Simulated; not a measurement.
**Phonons of TaInCu in the AlB2 type**

Question: is the lattice of TaInCu in the AlB2 type stable, and if so, what are its coupling constant and resistivity?

Program: an electronic-structure code. Level of theory: DFT PBEsol, scalar-relativistic, plane waves, PAW; PAW set soft_1. Results are calculated unless marked as measured.

The structure was built from a prototype and need not be the compound's stable phase.

### Step 1. The structure

Symmetry: P-6m2, No. 187, hexagonal system. The conventional cell has a = 3.949 Å, b = 3.949 Å, c = 4.146 Å, α = 90.00°, β = 90.00°, γ = 120.00°. Nearest to Ta lie 6 In at 3.08 Å and 6 Cu at 3.08 Å. In has 3 Cu at 2.28 Å and 6 Ta at 3.08 Å nearest. Cu has 3 In at 2.28 Å and 6 Ta at 3.08 Å nearest. Farther neighbours are not listed.

Structure file:

```cif
data_structure
_symmetry_space_group_name_H-M 'P-6m2'
_symmetry_Int_Tables_number 187
_cell_length_a 3.9489
_cell_length_b 3.9489
_cell_length_c 4.1463
_cell_angle_alpha 90.000
_cell_angle_beta 90.000
_cell_angle_gamma 120.000
_cell_volume 55.99
loop_
_atom_site_label
_atom_site_type_symbol
_atom_site_symmetry_multiplicity
_atom_site_Wyckoff_symbol
_atom_site_fract_x
_atom_site_fract_y
_atom_site_fract_z
_atom_site_occupancy
Ta1 Ta 1 a 0.00000 0.00000 0.00000 1
In1 In 1 d 0.33333 0.66667 0.50000 1
Cu1 Cu 1 f 0.66667 0.33333 0.50000 1
```

### Step 2. Relaxing cell and atoms

The structure is brought to rest under this functional.

Contents of input.yaml:

```yaml
crystal:
  lattice:
    - [3.94887, 0.0, 0.0]
    - [-1.97444, 3.41983, 0.0]
    - [0.0, 0.0, 4.14632]
  atoms:
    - { symbol: Ta, position: [0.0, 0.0, 0.0] }
    - { symbol: In, position: [0.33333333, 0.66666667, 0.5] }
    - { symbol: Cu, position: [0.66666667, 0.33333333, 0.5] }
kpoints:
  mp_grid: { grid: [9, 9, 8] }
hamiltonian:
  xc: pbesol
  pseudopotentials: { kind: paw, paw: { folder: soft_1 }, xc_functional: pbe }
scf:
  occupations: { method: gaussian, width: 0.1 }
output:
  forces: true
  stress: true
  eigenvalues: true
relax:
  adjacent_minimum: "off"
  f_tol: 0.005
  max_steps: 80
  cell: { stress_tol: 0.05 }
```

Started as:

```bash
$ dft run input.yaml --threads 4 --pin off --max-ram 12288MiB --backend cpu --events-out ev --progress --plain --runs-dir out
```

Numbers of over 12 decimals in the logs are rounded to 6 here.

The program printed:

```text
Engine: dft, x86_64-unknown-linux-gnu
Pseudopotentials: kind: paw
Pseudopotential: Ta, paw, valence charge 13, recommended cutoff 420 eV (normal), soft_1/Ta.paw
Pseudopotential: In, paw, valence charge 13, recommended cutoff 420 eV (normal), soft_1/In.paw
Pseudopotential: Cu, paw, valence charge 19, recommended cutoff 420 eV (normal), soft_1/Cu.paw
Functional definition: PBEsol
  exchange = pbesol_x
  correlation = pbesol_c
Crystal: 3 atoms, lattice volume = 55.994 Å³
Basis set: ecut = 420 eV, 1105 PW (Γ), exchange–correlation on 54×54×60 points (8 copies of the dense FFT grid, shifted against one another)
Bands: 27, of which v1, the nominal top of the filled ones, is band 23 counted from 1 (22 counted from 0)
Symmetry: 12 space group operations
Space group: P-6m2 (ITA 187), of the structure as read, at distance tolerance 3.8e-5 Å
k-points: 60 of 648 (time reversal used)
Non-local potential: Ta, projectors of the file, l = 0: 3, l = 1: 2, l = 2: 2, l = 3: 1
Non-local potential: In, projectors of the file, l = 0: 2, l = 1: 2, l = 2: 2, l = 3: 1
Non-local potential: Cu, projectors of the file, l = 0: 3, l = 1: 2, l = 2: 3, l = 3: 1
PAW form: soft (Blöchl's): semilocal exchange-correlation on the pseudo side does not see the compensation charge
PAW frozen core: Ta, regenerated for the run's functional, and the local potential with it (the file was generated under x = pbe(κ = 0.804, μ = 0.219515), c = pbe(β = 0.066725))
PAW frozen core: In, regenerated for the run's functional, and the local potential with it (the file was generated under x = pbe(κ = 0.804, μ = 0.219515), c = pbe(β = 0.066725))
PAW frozen core: Cu, regenerated for the run's functional, and the local potential with it (the file was generated under x = pbe(κ = 0.804, μ = 0.219515), c = pbe(β = 0.066725))
PAW one-centre angular grid: Ta, 590 points (default); XC on 64 Gauss nodes
PAW one-centre angular grid: In, 590 points (default); XC on 64 Gauss nodes
PAW one-centre angular grid: Cu, 590 points (default); XC on 64 Gauss nodes
Initial density: superposition of atomic densities (chi_scale 0.1, normalization cell, long waves kept (reshape's long-wave potential 0.00 eV rms))
Initial wavefunctions: pseudopotential atomic-orbital guess
Functional: x = pbesol(κ = 0.804, μ = 0.123457), c = pbesol(β = 0.046)
SCF iter   1: F=—  HF=-21924.001549 eV  |F-HF|=—  |Δ(HF+E_count)|=         —  Δρ=4.55e-1  dr2=9.19e1  ethr=3.10e-3  ⟨swp⟩=5.2  Hψ=5787  notcnv=0
preconditioner: auto → Kerker (q_TF=auto, 2.631 Å⁻¹)  [metal: Δε(μ)=0.007 eV  Ē_g=8.383 eV  σ=0.100 eV  W_gap=0.04  n_scr=20 (ndim 8)  ℏωp=26.7 eV  f_vac=0.000  D(μ)=5.35/eV (n_scr^D=70)]
SCF iter   2: F=—  HF=-21920.622033 eV  |F-HF|=—  |Δ(HF+E_count)|=    3.38e0  Δρ=2.08e-1  dr2=2.15e1  ethr=3.10e-3  ⟨swp⟩=2.1  Hψ=3606  notcnv=0  defer=2
SCF iter   3: F=—  HF=-21919.513921 eV  |F-HF|=—  |Δ(HF+E_count)|=    1.11e0  Δρ=8.98e-2  dr2=4.95e0  ethr=3.10e-3  ⟨swp⟩=2.0  Hψ=2616  notcnv=0  defer=1
SCF iter   4: F=—  HF=-21919.165795 eV  |F-HF|=—  |Δ(HF+E_count)|=   3.48e-1  Δρ=4.06e-2  dr2=1.12e0  ethr=3.10e-3  ⟨swp⟩=2.0  Hψ=2187  notcnv=0  defer=4
SCF iter   5: F=—  HF=-21919.039139 eV  |F-HF|=—  |Δ(HF+E_count)|=   1.27e-1  Δρ=1.40e-2  dr2=1.38e-1  ethr=2.49e-3  ⟨swp⟩=2.0  Hψ=2107  notcnv=0  defer=5
SCF iter   6: F=—  HF=-21919.019236 eV  |F-HF|=—  |Δ(HF+E_count)|=   1.99e-2  Δρ=5.51e-3  dr2=1.52e-2  ethr=3.06e-4  ⟨swp⟩=1.3  Hψ=1852  notcnv=0  defer=5
SCF iter   7: F=—  HF=-21919.018502 eV  |F-HF|=—  |Δ(HF+E_count)|=   7.34e-4  Δρ=1.02e-3  dr2=3.01e-4  ethr=3.39e-5  ⟨swp⟩=1.9  Hψ=2140  notcnv=0  defer=5
SCF iter   8: F=—  HF=-21919.018639 eV  |F-HF|=—  |Δ(HF+E_count)|=   1.37e-4  Δρ=1.06e-3  dr2=5.61e-4  ethr=6.70e-7  ⟨swp⟩=2.0  Hψ=2209  notcnv=0  defer=6
SCF iter   9: F=—  HF=-21919.018567 eV  |F-HF|=—  |Δ(HF+E_count)|=   7.15e-5  Δρ=1.58e-4  dr2=1.27e-5  ethr=6.70e-7  ⟨swp⟩=2.0  Hψ=2034  notcnv=0  defer=5
SCF iter  10: F=—  HF=-21919.018556 eV  |F-HF|=—  |Δ(HF+E_count)|=   1.12e-5  Δρ=1.89e-5  dr2=2.55e-7  ethr=2.83e-8  ⟨swp⟩=2.0  Hψ=1995  notcnv=0  defer=5
SCF iter  11: F=—  HF=-21919.018556 eV  |F-HF|=—  |Δ(HF+E_count)|=   5.80e-9  Δρ=2.34e-5  dr2=3.04e-7  ethr=2.22e-10  ⟨swp⟩=5.2  Hψ=5633  notcnv=0
SCF iter  12: F=-21919.018556 eV  HF=-21919.018556 eV  |F-HF|=9.89e-9  |Δ(HF+E_count)|=   4.85e-8  Δρ=4.15e-6  dr2=9.17e-9  ethr=2.22e-10  ⟨swp⟩=3.0  Hψ=5590  notcnv=0
SCF 1 converged in 12 iterations: F = -21919.018556 eV  dr2 = 9.17e-9
  greatest PAW one-centre occupation: 1.000 electrons in one spin orbital (limit 2), on the Cu atom at site 2 (counted from 0), in its partial waves of l = 0
relax step   1: F+E_penalty+E_count = -21919.01855604 eV  Δ(F+E_penalty+E_count) = +0.000e0 eV  max|allowed force component| = 1.141e-16 eV/Å  Δτ_max = 0.0000 Å  P = -1.779 GPa  Ω = 55.994 Å³  (12 SCF iters, dr2 threshold 1.00e-7 eV, accepted)
Crystal: 3 atoms, lattice volume = 54.607 Å³
Basis set: ecut = 420 eV, 1081 PW (Γ), exchange–correlation on 54×54×60 points (8 copies of the dense FFT grid, shifted against one another)
Initial density: handed on by an earlier stage of this run
Initial wavefunctions: those handed on with the density
iter 1 solved again at ethr=1.57e-4 eV; its pass at ethr=3.10e-3 eV (dr2=7.04e-2 eV) is discarded
SCF iter   1: F=—  HF=-21919.460406 eV  |F-HF|=—  |Δ(HF+E_count)|=         —  Δρ=1.22e-2  dr2=7.01e-2  ethr=1.57e-4  ⟨swp⟩=1.0  Hψ=7979  notcnv=0
preconditioner: auto → Kerker (q_TF=auto, 2.642 Å⁻¹)  [metal: Δε(μ)=0.024 eV  Ē_g=9.222 eV  σ=0.100 eV  W_gap=0.13  n_scr=20 (ndim 8)  ℏωp=27.1 eV  f_vac=0.000  D(μ)=1.57/eV (n_scr^D=8)]
SCF iter   2: F=—  HF=-21919.452757 eV  |F-HF|=—  |Δ(HF+E_count)|=   7.65e-3  Δρ=2.59e-3  dr2=6.33e-3  ethr=1.56e-4  ⟨swp⟩=2.0  Hψ=1915  notcnv=0
SCF iter   3: F=—  HF=-21919.451131 eV  |F-HF|=—  |Δ(HF+E_count)|=   1.63e-3  Δρ=2.18e-3  dr2=3.59e-3  ethr=1.41e-5  ⟨swp⟩=2.0  Hψ=1991  notcnv=0
SCF iter   4: F=—  HF=-21919.450619 eV  |F-HF|=—  |Δ(HF+E_count)|=   5.12e-4  Δρ=5.83e-4  dr2=1.64e-4  ethr=7.99e-6  ⟨swp⟩=2.0  Hψ=1939  notcnv=0
SCF iter   5: F=—  HF=-21919.450637 eV  |F-HF|=—  |Δ(HF+E_count)|=   1.80e-5  Δρ=1.37e-4  dr2=7.99e-6  ethr=3.64e-7  ⟨swp⟩=2.0  Hψ=2154  notcnv=0
SCF iter   6: F=—  HF=-21919.450649 eV  |F-HF|=—  |Δ(HF+E_count)|=   1.23e-5  Δρ=5.14e-5  dr2=1.52e-6  ethr=1.78e-8  ⟨swp⟩=2.0  Hψ=2484  notcnv=0
SCF iter   7: F=-21919.450650 eV  HF=-21919.450650 eV  |F-HF|=1.26e-7  |Δ(HF+E_count)|=   1.10e-6  Δρ=1.48e-5  dr2=1.97e-7  ethr=6.67e-10  ⟨swp⟩=5.9  Hψ=7145  notcnv=0
SCF 2 converged in 7 iterations: F = -21919.450650 eV  dr2 = 1.97e-7
[...]
SCF iter   4: F=—  HF=-21919.828644 eV  |F-HF|=—  |Δ(HF+E_count)|=   7.53e-4  Δρ=6.86e-4  dr2=2.32e-4  ethr=1.12e-5  ⟨swp⟩=2.0  Hψ=1975  notcnv=0
SCF iter   5: F=—  HF=-21919.828643 eV  |F-HF|=—  |Δ(HF+E_count)|=   1.91e-6  Δρ=1.73e-4  dr2=1.06e-5  ethr=5.15e-7  ⟨swp⟩=2.0  Hψ=2187  notcnv=0
SCF iter   6: F=—  HF=-21919.828657 eV  |F-HF|=—  |Δ(HF+E_count)|=   1.44e-5  Δρ=6.00e-5  dr2=2.03e-6  ethr=2.36e-8  ⟨swp⟩=2.0  Hψ=2637  notcnv=0
SCF iter   7: F=-21919.828658 eV  HF=-21919.828658 eV  |F-HF|=2.10e-7  |Δ(HF+E_count)|=   1.58e-6  Δρ=1.97e-5  dr2=2.94e-7  ethr=6.67e-10  ⟨swp⟩=3.0  Hψ=7481  notcnv=0
SCF 3 converged in 7 iterations: F = -21919.828658 eV  dr2 = 2.94e-7
relax step   3: F+E_penalty+E_count = -21919.82865828 eV  Δ(F+E_penalty+E_count) = -3.780e-1 eV  max|allowed force component| = 2.159e-16 eV/Å  Δτ_max = 0.0000 Å  P = -1.304 GPa  Ω = 53.302 Å³  energy of the carried Pulay correction = +6.458e-4 eV  (7 SCF iters, dr2 threshold 3.00e-7 eV, accepted)
[... from here on, the SCF cycles and remarks between the steps are left out ...]
relax step   4: F+E_penalty+E_count = -21920.18112572 eV  Δ(F+E_penalty+E_count) = -3.525e-1 eV  max|allowed force component| = 1.110e-16 eV/Å  Δτ_max = 0.0000 Å  P = -0.326 GPa  Ω = 51.893 Å³  energy of the carried Pulay correction = +1.003e-3 eV  (8 SCF iters, dr2 threshold 3.00e-7 eV, accepted)
relax step   5: F+E_penalty+E_count = -21920.54812913 eV  Δ(F+E_penalty+E_count) = -3.670e-1 eV  max|allowed force component| = 1.357e-16 eV/Å  Δτ_max = 0.0000 Å  P = +0.840 GPa  Ω = 50.514 Å³  energy of the carried Pulay correction = +1.362e-3 eV  (8 SCF iters, dr2 threshold 3.00e-7 eV, accepted)
relax step   6: F+E_penalty+E_count = -21920.86092824 eV  Δ(F+E_penalty+E_count) = -3.128e-1 eV  max|allowed force component| = 2.005e-16 eV/Å  Δτ_max = 0.0000 Å  P = +1.257 GPa  Ω = 49.596 Å³  energy of the carried Pulay correction = +1.584e-3 eV  (8 SCF iters, dr2 threshold 3.00e-7 eV, accepted)
relax step   7: F+E_penalty+E_count = -21920.94872866 eV  Δ(F+E_penalty+E_count) = -8.780e-2 eV  max|allowed force component| = 2.159e-16 eV/Å  Δτ_max = 0.0000 Å  P = +1.010 GPa  Ω = 49.377 Å³  energy of the carried Pulay correction = +1.584e-3 eV  (6 SCF iters, dr2 threshold 3.00e-7 eV, accepted)
relax step   8: F+E_penalty+E_count = -21920.95988617 eV  Δ(F+E_penalty+E_count) = -1.116e-2 eV  max|allowed force component| = 1.789e-16 eV/Å  Δτ_max = 0.0000 Å  P = -0.324 GPa  Ω = 49.800 Å³  energy of the carried Pulay correction = +1.469e-3 eV  (7 SCF iters, dr2 threshold 3.00e-7 eV, accepted)
relax step   9: F+E_penalty+E_count = -21920.96006536 eV  Δ(F+E_penalty+E_count) = -1.792e-4 eV  max|allowed force component| = 2.560e-16 eV/Å  Δτ_max = 0.0000 Å  P = -0.022 GPa  Ω = 49.703 Å³  energy of the carried Pulay correction = +1.499e-3 eV  (6 SCF iters, dr2 threshold 3.00e-7 eV, accepted)
relax step  10: F+E_penalty+E_count = -21920.96457829 eV  Δ(F+E_penalty+E_count) = -4.513e-3 eV  max|allowed force component| = 2.436e-16 eV/Å  Δτ_max = 0.0000 Å  P = +0.162 GPa  Ω = 49.703 Å³  stress off target by 2.70e-1 GPa  SCF on the basis re-selected at this cell (its energy is not comparable with the rows above)  (8 SCF iters)
relax step  11: F+E_penalty+E_count = -21920.96464704 eV  Δ(F+E_penalty+E_count) = -6.875e-5 eV  max|allowed force component| = 8.327e-17 eV/Å  Δτ_max = 0.0000 Å  P = +0.009 GPa  Ω = 49.751 Å³  energy of the carried Pulay correction = -1.507e-5 eV  (6 SCF iters, dr2 threshold 1.83e-7 eV, accepted)
iter 1 solved again at ethr=8.39e-9 eV; its pass at ethr=3.10e-3 eV (dr2=3.77e-6 eV) is discarded
SCF iter   1: F=—  HF=-21920.964669 eV  |F-HF|=—  |Δ(HF+E_count)|=         —  Δρ=2.63e-6  dr2=9.17e-10  ethr=8.39e-9  ⟨swp⟩=3.9  Hψ=10871  notcnv=0
preconditioner: auto → Kerker (q_TF=auto, 2.683 Å⁻¹)  [metal: Δε(μ)=0.058 eV  Ē_g=9.835 eV  σ=0.100 eV  W_gap=0.32  n_scr=20 (ndim 8)  ℏωp=28.4 eV  f_vac=0.000  D(μ)=1.43/eV (n_scr^D=8)]
SCF iter   2: F=—  HF=-21920.964666 eV  |F-HF|=—  |Δ(HF+E_count)|=   2.77e-6  Δρ=3.16e-6  dr2=2.79e-9  ethr=2.04e-12  ⟨swp⟩=2.8  Hψ=3377  notcnv=0
SCF iter   3: F=—  HF=-21920.964666 eV  |F-HF|=—  |Δ(HF+E_count)|=  8.73e-11  Δρ=5.18e-7  dr2=8.11e-11  ethr=2.04e-12  ⟨swp⟩=2.0  Hψ=2090  notcnv=0
SCF iter   4: F=—  HF=-21920.964666 eV  |F-HF|=—  |Δ(HF+E_count)|=  1.60e-10  Δρ=1.82e-7  dr2=1.65e-11  ethr=1.00e-12  ⟨swp⟩=2.0  Hψ=2959  notcnv=0
SCF iter   5: F=—  HF=-21920.964666 eV  |F-HF|=—  |Δ(HF+E_count)|=  7.28e-12  Δρ=7.47e-8  dr2=3.21e-12  ethr=1.00e-12  ⟨swp⟩=1.0  Hψ=1620  notcnv=0
SCF iter   6: F=-21920.964666 eV  HF=-21920.964666 eV  |F-HF|=1.46e-11  |Δ(HF+E_count)|=  7.28e-12  Δρ=3.24e-8  dr2=5.62e-13  ethr=1.00e-12  ⟨swp⟩=5.0  Hψ=6023  notcnv=0
SCF 12 converged in 6 iterations: F = -21920.964666 eV  dr2 = 5.62e-13
relax step  12: F+E_penalty+E_count = -21920.96466604 eV  Δ(F+E_penalty+E_count) = -1.900e-5 eV  max|allowed force component| = 8.635e-17 eV/Å  Δτ_max = 0.0000 Å  P = +0.009 GPa  Ω = 49.751 Å³  stress off target by 1.21e-2 GPa  SCF on the basis re-selected at this cell (its energy is not comparable with the rows above)  (6 SCF iters)
basis re-selected at this cell: Δ(F+E_penalty+E_count) = -1.900e-5 eV, ΔP = -0.000 GPa vs the last step (what re-selecting the basis moved, of the pressure what is left beyond the Pulay correction that the steps carried, after the strain that the cell walked since its last selection, with what the two solves' SCF thresholds leave and, on support functions, any second-order correction that the steps lacked; it is no m [...]
SCF converged after 6 iterations
Free energy (F): -21920.964666 eV
Harris-Foulkes:  -21920.964666 eV  (|F-HF|=1.46e-11)
Internal energy: -21920.957518 eV  (E = F + TS)
E sigma→0 (E₀):  -21920.961092 eV
Entropy (-TS):   -0.007148 eV (-2.383 meV/atom)
Fermi energy:    16.505858 eV
--- Per-component energies (eV) ---
  E_band       = -458.876527
  E_kinetic    = 876.924226
  E_local      = -6608.328555  (includes V_loc(G=0)·N_el)
  E_nonlocal   = 1207.095719
  E_hartree    = 2798.933951
  E_xc         = -530.736745
  E_vxc        = -414.254548  (∫ρ·V_xc dr)
  E_paw        = -14095.631130  (= ΣΔE_a)
  E_vpaw       = -1118.182510  (= ΣTr[D̂ρ^β])
  E_aug_tail   = 0.001225  (compensation charges beyond the density's cutoff)
  E_ewald      = -5569.872028
  E_core_change = 0.655819  (= ΣΔE_core)
  E_smearing   = -0.007148  (= −TS)
  E_closure    = 0.000000  (closes the sum)
  Σ components = -21920.964666   (vs F -21920.964666, Δ=0.00e0)
--- Forces (eV/Å), atoms counted from 1 ---
  atom   1  Ta    -0.00000000     0.00000000     0.00000000
  atom   2  In    -0.00000000    -0.00000000     0.00000000
  atom   3  Cu     0.00000000     0.00000000     0.00000000
  max |Σ_I F_I| component: 3.70e-17 eV/Å
--- Stress (GPa, compression-positive) ---
        0.012123       0.000000       0.000000
        0.000000       0.012123       0.000000
        0.000000       0.000000       0.002464
  P = ⅓ Tr σ = 0.0089 GPa (0.089 kbar)
--- Band table (eV; the first three rows and the last of 60) ---
  k-point 0: bands = [... 19 lower, 14.2003, 14.2003, 14.7038, 18.6989, 19.0536, 19.0536, 20.2110, 20.2110]
  k-point 1: bands = [... 19 lower, 14.5670, 14.5670, 15.1215, 17.9783, 17.9783, 18.8428, 21.2668, 21.4620]
  k-point 2: bands = [... 19 lower, 15.4155, 15.4155, 15.7258, 16.8410, 16.8410, 19.2046, 19.4410, 22.3822]
  k-point 59: bands = [... 19 lower, 14.2584, 14.4521, 15.2233, 15.6455, 17.6150, 19.2818, 19.4283, 20.1346]
--- Relaxed structure (10 steps of the walk, 10 accepted, 2 SCFs on fresh bases) ---
  F+E_penalty+E_count = -21920.96466604 eV   max|allowed force component| = 8.635e-17 eV/Å   (the final SCF, on the basis selected at the relaxed cell)
  cell:  # Å, volume = 49.7509 Å³
    - [4.385966, 3.2062789926205708e-6, 0.0]
    - [-2.192986, 3.798357, 0.0]
    - [0.0, 0.0, 2.986340]
  atoms:
    - { symbol: Ta, position: [0, 0, 0.0] }
    - { symbol: In, position: [0.333333, 0.666667, 0.5] }
    - { symbol: Cu, position: [0.666667, 0.333333, 0.5] }
```

Wall time 31 s (4 threads of Intel Xeon Platinum 8559C (Emerald Rapids), shared host); peak memory 0.53 GiB.

Relaxation path:

```
step  energy less that of the first step (eV)  largest force component (eV/Å)  pressure (GPa)  volume (Å³)
   1                                   0.0000                          0.0000           -1.78        55.99
   2                                  -0.4321                          0.0000           -1.61        54.61
   3                                  -0.8101                          0.0000           -1.30        53.30
   4                                  -1.1626                          0.0000           -0.33        51.89
   5                                  -1.5296                          0.0000            0.84        50.51
   6                                  -1.8424                          0.0000            1.26        49.60
   7                                  -1.9302                          0.0000            1.01        49.38
   8                                  -1.9413                          0.0000           -0.32        49.80
   9                                  -1.9415                          0.0000           -0.02        49.70
 10*                                  -1.9460                          0.0000            0.16        49.70
  11                                  -1.9461                          0.0000            0.01        49.75
 12*                                  -1.9461                          0.0000            0.01        49.75
```

Relaxation steps marked * repeat the geometry before them on a plane-wave basis chosen anew for their cell, so energy and pressure can jump there.

Forces are held to the 12 operations that the run works with; a distortion that breaks them can't arise in this run.

```
     cell as run  before  after   change
           a (Å)   3.949  4.386  +11.1 %
           b (Å)   3.949  4.386  +11.1 %
           c (Å)   4.146  2.986  -28.0 %
volume (Å³/atom)   18.66  16.58  -11.1 %
```

The relaxed structure:

```xyz
3
Lattice="4.3860 0.0000 0.0000 -2.1930 3.7984 0.0000 0.0000 0.0000 2.9863" Properties=species:S:1:pos:R:3 pbc="T T T"
Ta    0.0000    0.0000    0.0000
In    0.0000    2.5322    1.4932
Cu    2.1930    1.2661    1.4932
```

Numbers from this step:

```yaml
pressure: 0.008903 GPa
volume_per_atom: 16.58 Å³/atom
metallic_on_mesh: yes
gap_on_the_k_mesh: 0 eV
```

The largest force is now zero by symmetry and the largest stress component 0.012 GPa.

[end of part 1 of 3]

[Logs are printed without paths, hosts, clocks, repeated set-up lines and the standing remarks that a program may print on its own settings, such as how far it seeks lower states.]

[Hosts, paths, dates, database ids (printed as entryN), source tags and the programs' standing remarks are cut or masked in the printed files.]
